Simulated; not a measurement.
## Bands, cutoff and cost in G0W0 for Hf2CO2 (MXene monolayer)

How do accuracy and time trade against each other in G0W0 on Hf2CO2 (MXene monolayer)?

Method: G0W0 on PBEsol, plane waves, PAW.

## (1) Set-up

The cell holds 5 atoms: 1 C, 2 Hf and 2 O. Its edges and angles: a = 3.230 Å, b = 3.230 Å, c = 32.400 Å, α = 90.0°, β = 90.0°, γ = 120.0°. Vacuum lies along c.

The structure was relaxed with PBEsol-D3(BJ). The runs that relaxed it are not among those shown. Spin-orbit coupling is left out unless a step names it. The default PAW set here is soft_2. Its files were made with PBE. The Coulomb interaction is cut off across the vacuum.

## (2) 109 empty bands, screening to 30 eV

Now the one-shot GW correction: screening in the RPA, then the self-energy of the levels asked for.

Contents of input.yaml:

```yaml
crystal:
  lattice:
    - [3.2303844149, 0.0, 0.0]
    - [-1.6151922075, 2.7975949673, 0.0]
    - [0.0, 0.0, 32.4]
  atoms:
    - { symbol: C, position: [0.0, 0.0, 0.5] }
    - { symbol: Hf, position: [0.3333333333, 0.6666666667, 0.5421804421] }
    - { symbol: Hf, position: [0.6666666667, 0.3333333333, 0.4578195579] }
    - { symbol: O, position: [0.6666666667, 0.3333333333, 0.5709621578] }
    - { symbol: O, position: [0.3333333333, 0.6666666667, 0.4290378422] }
  periodic: [true, true, false]
kpoints:
  mp_grid: { grid: [6, 6, 1] }
hamiltonian:
  xc: pbesol
scf:
  occupations: { method: fixed }
gw:
  n_empty_bands: 109
  ecut_chi: 30
  qp_bands: [v2, c2]
  qp_kpoints: band_edges
  screening: { model: contour_deformation }
```

Launch:

```
$ dft run input.yaml --threads 4 --pin off --max-ram 17510MiB --backend cpu --events-out ev --progress --plain --runs-dir out
```

Numbers of over 12 decimals in the logs are rounded to 6 here.

What it wrote:

```text
Engine: dft, aarch64-unknown-linux-gnu
Pseudopotentials: kind: paw
Pseudopotential: C, paw, valence charge 4, recommended cutoff 420 eV (normal), C.paw
Pseudopotential: Hf, paw, valence charge 26, recommended cutoff 420 eV (normal), Hf.paw
Pseudopotential: O, paw, valence charge 6, recommended cutoff 420 eV (normal), O.paw
Functional definition: PBEsol
  exchange = pbesol_x
  correlation = pbesol_c
Crystal: 5 atoms, lattice volume = 292.809 Å³
Basis set: ecut = 420 eV, 5821 PW (Γ)
Bands: 41, of which v1, the nominal top of the filled ones, is band 34 counted from 1 (33 counted from 0)
Symmetry: 12 space group operations
Space group: P-3m1 (ITA 164), of the structure as read, at distance tolerance 6.6e-5 Å
k-points: 7 of 36
Non-local potential: C, projectors of the file, l = 0: 2, l = 1: 2, l = 2: 1
Non-local potential: Hf, projectors of the file, l = 0: 3, l = 1: 2, l = 2: 2, l = 3: 3
Non-local potential: O, projectors of the file, l = 0: 2, l = 1: 2, l = 2: 1
PAW form: soft (Blöchl's): semilocal exchange-correlation on the pseudo side does not see the compensation charge
PAW frozen core: C, regenerated for the run's functional, and the local potential with it (the file was generated under x = pbe(κ = 0.804, μ = 0.219515), c = pbe(β = 0.066725))
PAW frozen core: Hf, regenerated for the run's functional, and the local potential with it (the file was generated under x = pbe(κ = 0.804, μ = 0.219515), c = pbe(β = 0.066725))
PAW frozen core: O, regenerated for the run's functional, and the local potential with it (the file was generated under x = pbe(κ = 0.804, μ = 0.219515), c = pbe(β = 0.066725))
PAW one-centre angular grid: C, 110 points (default); XC on 64 Gauss nodes
PAW one-centre angular grid: Hf, 590 points (default); XC on 64 Gauss nodes
PAW one-centre angular grid: O, 110 points (default); XC on 64 Gauss nodes
Initial density: superposition of atomic densities (neutral atoms: chi_scale 0, normalization atom), corrected by the library's trained network
Initial wavefunctions: pseudopotential atomic-orbital guess
Functional: x = pbesol(κ = 0.804, μ = 0.123457), c = pbesol(β = 0.046)
SCF iter   1: F=—  HF=-32570.928801 eV  |F-HF|=—  |Δ(HF+E_count)|=         —  Δρ=7.53e-3  dr2=1.87e-1  ethr=1.77e-3  ⟨swp⟩=6.1  Hψ=1430  notcnv=0  defer=33
preconditioner: auto → Resta (q_TF=auto, 2.139 Å⁻¹)  ε∞=2.0  [insulator: Δε(μ)=0.887 eV  Ē_g=17.528 eV  n_scr=22 (ndim 8)  ℏωp=17.4 eV  f_vac=0.776  ε∞_Penn≈2.0  vacuum switching on, ρ_ref=2.2e-2 e/Å³]
SCF iter   2: F=—  HF=-32570.911359 eV  |F-HF|=—  |Δ(HF+E_count)|=   1.74e-2  Δρ=5.41e-3  dr2=9.18e-2  ethr=2.75e-4  ⟨swp⟩=3.7  Hψ=698  notcnv=0  defer=34
SCF iter   3: F=—  HF=-32570.893411 eV  |F-HF|=—  |Δ(HF+E_count)|=   1.79e-2  Δρ=8.64e-4  dr2=1.85e-3  ethr=1.35e-4  ⟨swp⟩=3.0  Hψ=523  notcnv=0  defer=34
SCF iter   4: F=—  HF=-32570.893586 eV  |F-HF|=—  |Δ(HF+E_count)|=   1.74e-4  Δρ=4.08e-4  dr2=4.05e-4  ethr=2.72e-6  ⟨swp⟩=3.6  Hψ=662  notcnv=0  defer=34
SCF iter   5: F=—  HF=-32570.893725 eV  |F-HF|=—  |Δ(HF+E_count)|=   1.39e-4  Δρ=9.77e-5  dr2=2.39e-5  ethr=5.95e-7  ⟨swp⟩=2.9  Hψ=548  notcnv=0  defer=34
SCF iter   6: F=—  HF=-32570.893728 eV  |F-HF|=—  |Δ(HF+E_count)|=   3.93e-6  Δρ=2.40e-5  dr2=2.24e-6  ethr=3.52e-8  ⟨swp⟩=4.3  Hψ=784  notcnv=0  defer=33
SCF iter   7: F=—  HF=-32570.893729 eV  |F-HF|=—  |Δ(HF+E_count)|=   1.21e-7  Δρ=9.85e-6  dr2=2.89e-7  ethr=3.30e-9  ⟨swp⟩=3.6  Hψ=720  notcnv=0  defer=33
SCF iter   8: F=-32570.893729 eV  HF=-32570.893729 eV  |F-HF|=4.75e-8  |Δ(HF+E_count)|=   8.73e-8  Δρ=4.56e-6  dr2=7.08e-8  ethr=1.47e-10  ⟨swp⟩=21.6  Hψ=1733  notcnv=0
SCF 1 converged in 8 iterations: F = -32570.893729 eV  dr2 = 7.08e-8
  greatest PAW one-centre occupation: 0.998 electrons in one spin orbital (limit 2), on the Hf atom at site 2 (counted from 0), in its partial waves of l = 0
NSCF: frozen V_eff on 7 k-points
G₀W₀ screening: q 1/7
[... further progress lines ...]
SCF converged after 8 iterations
Free energy (F): -32570.893729 eV
Harris-Foulkes:  -32570.893729 eV  (|F-HF|=4.75e-8)
Internal energy: -32570.893729 eV  (E = F + TS)
E sigma→0 (E₀):  -32570.893729 eV
Fermi energy:    -5.361136 eV
--- Per-component energies (eV) ---
  E_band       = -1458.556074
  E_kinetic    = 1284.758352
  E_local      = -300892.620629  (includes V_loc(G=0)·N_el)
  E_nonlocal   = -2351.480693
  E_hartree    = 149259.562312
  E_xc         = -789.834491
  E_vxc        = -779.608896  (∫ρ·V_xc dr)
  E_paw        = -14014.716273  (= ΣΔE_a)
  E_vpaw       = 2761.326509  (= ΣTr[D̂ρ^β])
  E_aug_tail   = 0.004893  (compensation charges beyond the density's cutoff)
  E_ewald      = 134930.838940
  E_core_change = 2.593859  (= ΣΔE_core)
  E_smearing   = -0.000000  (= −TS)
  E_closure    = -0.000000  (closes the sum)
  Σ components = -32570.893729   (vs F -32570.893729, Δ=0.00e0)
--- Band table (eV; the first three rows and the last of 7) ---
  k-point 0: bands = [... 30 lower, -9.7959, -6.8058, -5.3611, -5.3611, -3.1462, -3.1462, -2.7807, -1.4230 (-1.4230°), ... 3 higher]
  k-point 1: bands = [... 30 lower, -9.3922, -7.1237, -6.4226, -6.1059, -3.6187, -2.2152, -2.1966, -1.2834 (-1.2834°), ... 3 higher]
  k-point 2: bands = [... 30 lower, -9.5017, -8.1697, -6.8696, -6.5722, -4.2192, -1.7537, -1.0941, -0.8018, ... 3 higher]
  k-point 6: bands = [... 30 lower, -9.3599, -7.9362, -7.8874, -7.8874, -2.8027, -1.7475, -1.7475, -0.8033, ... 3 higher]
  ° read free of the cell's end (the report's vacuum.weakly_bound_levels)
--- G₀W₀: contour deformation, 7 samples at zero and on the imaginary axis and 2 off it, 36 q-points, 109 empty bands' worth ---
  eigenvalues of the whole cell's RPA ε∞ on this k-mesh (on a slab, of 1 + 4πα/V) = 1.1657, 3.6673, 3.6673; static W/v taken at q = 0 is 0.479637
  gw.qp_kpoints: band_edges: 6 of 7 stored k-points solved, in 1 pass; an edge of the gap read off the rows below is read off those points alone
    valence top: of the k-points left out ik 5 came nearest to being solved in a further pass, in band 34 (counted from 1, as in the quasiparticle table): it holds the edge there only if its correction is more favourable than any solved in that band by at least 1.783 eV; those differ by 0.352 eV
    conduction bottom: of the k-points left out ik 5 came nearest to being solved in a further pass, in band 35 (counted from 1, as in the quasiparticle table): it holds the edge there only if its correction is more favourable than any solved in that band by at least 0.992 eV; those differ by 0.307 eV
    ik  band        ε_KS         Σx   Σc(E_QP)       V_xc       Z   E_QP_lin       E_QP  E_QP is
     0    33     -5.3611   -20.0102     2.3293   -17.8974  0.7528    -5.1458    -5.1446  root
     0    34     -5.3611   -20.0102     2.3293   -17.8974  0.7528    -5.1458    -5.1446  root
     0    35     -3.1462   -11.7404    -4.0862   -17.1464  0.7605    -1.7460    -1.8264  root
     0    36     -3.1462   -11.7404    -4.0862   -17.1464  0.7605    -1.7460    -1.8264  root
     1    33     -6.4226   -21.7159     3.1536   -18.4828  0.7425    -6.5023    -6.5020  root
     1    34     -6.1059   -19.0246     2.2041   -17.0459  0.7491    -5.8817    -5.8804  root
     1    35     -3.6187   -12.0315    -3.6614   -16.8611  0.7620    -2.3938    -2.4506  root
     1    36     -2.2152   -12.2458    -4.2890   -17.8718  0.7464    -0.7836    -0.8783  root
     2    33     -6.8696   -20.9376     3.1197   -17.8107  0.7385    -6.8768    -6.8768  root
     2    34     -6.5722   -19.2164     2.5272   -16.8762  0.7443    -6.3862    -6.3851  root
     2    35     -4.2192   -12.7792    -3.1202   -16.9549  0.7623    -3.1223    -3.1637  root
     2    36     -1.7537   -11.1547    -4.5951   -17.0704  0.7442    -0.3581    -0.4332  root
     3    33     -6.8954   -21.2280     3.2616   -17.9392  0.7376    -6.9226    -6.9225  root
     3    34     -6.5207   -19.8069     2.7083   -17.2500  0.7441    -6.3699    -6.3693  root
     3    35     -4.4758   -13.0433    -2.9258   -16.9818  0.7624    -3.4271    -3.4630  root
     3    36     -1.8486   -11.2888    -4.5982   -17.1990  0.7399    -0.4671    -0.5366  root
     4    33     -7.1862   -18.6634     2.4720   -16.3603  0.7357    -7.0180    -7.0173  root
     4    34     -6.6561   -21.5352     3.2270   -18.2789  0.7399    -6.6855    -6.6855  root
     4    35     -3.4367   -12.0210    -3.7475   -16.9794  0.7594    -2.1611    -2.2257  root
     4    36     -2.2799   -12.6133    -3.8501   -17.6976  0.7426    -0.9740    -1.0457  root
     6    33     -7.8874   -22.0361     3.7731   -18.1360  0.7195    -8.0150    -8.0144  root
     6    34     -7.8874   -22.0361     3.7731   -18.1360  0.7195    -8.0150    -8.0144  root
     6    35     -2.8027   -12.1835    -4.1779   -17.6425  0.7524    -1.4412    -1.5216  root
     6    36     -1.7475   -10.9076    -4.5648   -16.7636  0.7448    -0.3660    -0.4564  root
```

It took 25 s on 4 threads of Arm Neoverse V1, shared host; peak memory 0.85 GiB; 95 s of CPU time.

The column dr2 measures how far the density is from self-consistency, as an energy; F and HF (Harris–Foulkes) agree once it is small.

Numbers from this step:

```
bands summed                                 : 143
plane waves in the screening matrix          : 131
q-points in the mesh                         : 36
G0W0 gap on the mesh                         : 1.682 eV
k of the valence top                         : 0, 0, 0
k of the conduction bottom                   : 0, -0.5, 0
starting gap on the mesh                     : 0.8854 eV
Z at the valence top                         : 0.7528
Z at the conduction bottom                   : 0.7624
least direct G0W0 gap on the computed points : 2.906 eV
```

The gap on the mesh goes from 0.89 eV to 1.68 eV, a correction of +0.80 eV. Between the two edge states, bare exchange in place of the xc potential would open the gap by 6.05 eV, and correlation takes back 5.26 eV.

## (3) 271 empty bands, screening to 55 eV

Another rung: the empty bands reach about as high as the screening cutoff, so the two stay in balance.

input.yaml: that of step 2 with these lines changed.

```diff
@@ -18,5 +18,6 @@
   occupations: { method: fixed }
+  convergence: { dr2_threshold: 1.0e-10 }
 gw:
-  n_empty_bands: 109
-  ecut_chi: 30
+  n_empty_bands: 271
+  ecut_chi: 55.0
   qp_bands: [v2, c2]
```

What it wrote:

```text
[...]
Crystal: 5 atoms, lattice volume = 292.809 Å³
Basis set: ecut = 420 eV, 5821 PW (Γ)
Bands: 41, of which v1, the nominal top of the filled ones, is band 34 counted from 1 (33 counted from 0)
Symmetry: 12 space group operations
[...]
k-points: 7 of 36
[...]
SCF iter   1: F=—  HF=-32570.928801 eV  |F-HF|=—  |Δ(HF+E_count)|=         —  Δρ=7.53e-3  dr2=1.87e-1  ethr=1.77e-3  ⟨swp⟩=6.1  Hψ=1430  notcnv=0  defer=33
[...]
SCF iter  10: F=-32570.893729 eV  HF=-32570.893729 eV  |F-HF|=1.46e-11  |Δ(HF+E_count)|=   2.31e-9  Δρ=1.78e-7  dr2=7.42e-11  ethr=1.00e-12  ⟨swp⟩=20.4  Hψ=2175  notcnv=0
SCF 1 converged in 10 iterations: F = -32570.893729 eV  dr2 = 7.42e-11
[...]
NSCF: frozen V_eff on 7 k-points
G₀W₀ screening: q 1/7
[... further progress lines ...]
SCF converged after 10 iterations
Free energy (F): -32570.893729 eV
[...]
Internal energy: -32570.893729 eV  (E = F + TS)
E sigma→0 (E₀):  -32570.893729 eV
Fermi energy:    -5.360866 eV
[...]
--- Band table (eV; the first three rows and the last of 7) ---
  k-point 0: bands = [... 30 lower, -9.7958, -6.8056, -5.3609, -5.3609, -3.1459, -3.1459, -2.7804, -1.4227 (-1.4227°), ... 3 higher]
  k-point 1: bands = [... 30 lower, -9.3920, -7.1234, -6.4224, -6.1056, -3.6185, -2.2150, -2.1963, -1.2832 (-1.2832°), ... 3 higher]
  k-point 2: bands = [... 30 lower, -9.5015, -8.1695, -6.8694, -6.5719, -4.2190, -1.7535, -1.0938, -0.8015, ... 3 higher]
  k-point 6: bands = [... 30 lower, -9.3598, -7.9360, -7.8872, -7.8872, -2.8025, -1.7473, -1.7473, -0.8031, ... 3 higher]
  ° read free of the cell's end (the report's vacuum.weakly_bound_levels)
[...]
0    33     -5.3609   -20.0101     2.1001   -17.8974  0.7417    -5.3735    -5.3735  root
     0    34     -5.3609   -20.0101     2.1001   -17.8974  0.7417    -5.3735    -5.3735  root
     0    35     -3.1459   -11.7404    -4.3677   -17.1464  0.7545    -2.0635    -2.1076  root
     0    36     -3.1459   -11.7404    -4.3677   -17.1464  0.7545    -2.0635    -2.1076  root
     1    33     -6.4224   -21.7160     3.0413   -18.4828  0.7311    -6.6154    -6.6142  root
     1    34     -6.1056   -19.0245     1.9389   -17.0459  0.7396    -6.1454    -6.1453  root
     1    35     -3.6185   -12.0314    -3.8875   -16.8611  0.7550    -2.6432    -2.6763  root
     1    36     -2.2150   -12.2457    -4.5589   -17.8717  0.7398    -1.0955    -1.1479  root
[...]
6    33     -7.8872   -22.0358     3.6772   -18.1358  0.7083    -8.1126    -8.1100  root
     6    34     -7.8872   -22.0358     3.6772   -18.1358  0.7083    -8.1126    -8.1100  root
     6    35     -2.8025   -12.1834    -4.3951   -17.6424  0.7454    -1.6879    -1.7385  root
     6    36     -1.7473   -10.9075    -4.8421   -16.7635  0.7383    -0.6850    -0.7333  root
```

It took 70 s on 4 threads; peak memory 1.6 GiB.

Numbers from this step:

```
bands summed                                 : 305
plane waves in the screening matrix          : 225
q-points in the mesh                         : 36
G0W0 gap on the mesh                         : 1.756 eV
k of the valence top                         : 0, 0, 0
k of the conduction bottom                   : 0, -0.5, 0
starting gap on the mesh                     : 0.8853 eV
Z at the valence top                         : 0.7417
Z at the conduction bottom                   : 0.7540
least direct G0W0 gap on the computed points : 3.011 eV
```

Against the run with 6×6×1 mesh, 109 empty bands, screening to 30 eV, the gap moves by +0.07 eV.

## (4) The runs together

Times are wall times on 4 threads of Arm Neoverse V1, shared host, good to a factor of about two.

```tsv
mesh	files	frequency	bands summed	cutoff (eV)	start (eV)	G0W0 (eV)	time	host memory (GiB)
6×6×1	default PAW	contour deformation	143	30	0.885	1.682	25 s	0.85
6×6×1	default PAW	contour deformation	305	55	0.885	1.756	70 s	1.6
```

The parts of the quasiparticle energy at the two band edges (eV; QP = start + Σx + Σc − Vxc):

```tsv
run	edge	start	Σx	Σc	Vxc	Z	QP
143 bands	valence top	-5.36	-20.01	2.33	-17.90	0.75	-5.14
143 bands	conduction bottom	-4.48	-13.04	-2.93	-16.98	0.76	-3.46
305 bands	valence top	-5.36	-20.01	2.10	-17.90	0.74	-5.37
305 bands	conduction bottom	-4.48	-13.04	-3.08	-16.98	0.75	-3.62
```

## (5) Summary of results

```yaml
143_bands_30_ev: 1.682 eV
305_bands_55_ev: 1.756 eV
estimated_limit_in_bands_and_cutoff: 1.82 eV
mesh_and_start: 6×6×1, PBEsol
```

A line in one over the bands through the two rungs gives 1.82 eV, +0.07 eV from the top rung; with two points alone it is an unchecked estimate. The rungs stand 0.14 eV (143 bands) and 0.07 eV (305 bands) from it. From 143 to 305 bands the gap moves by +0.07 eV while the time grows 2.7-fold. Σc changes by −0.23 eV at the valence top and −0.16 eV at the conduction bottom, so the levels themselves move more than the gap between them. The mesh in the plane is coarse for a sheet; gap and any exciton binding can still move on denser ones. The many-body steps are scalar-relativistic: spin-orbit coupling is not in them.

[Paths, hosts, dates, memory and timing lines, banners, echoed tables and standing remarks are left out of the program output.]

[Logs are printed without paths, hosts, clocks, repeated set-up lines and the standing remarks that a program may print on its own settings, such as how far it seeks lower states.]

[Runs of the session that timed out or met a known fault of the program may be left out.]

[Cells called generated may have been cut or substituted from an entry of the Crystallography Open Database or the Materials Project.]

[Hosts, paths, dates, database ids (printed as entryN), source tags and the programs' standing remarks are cut or masked in the printed files.]
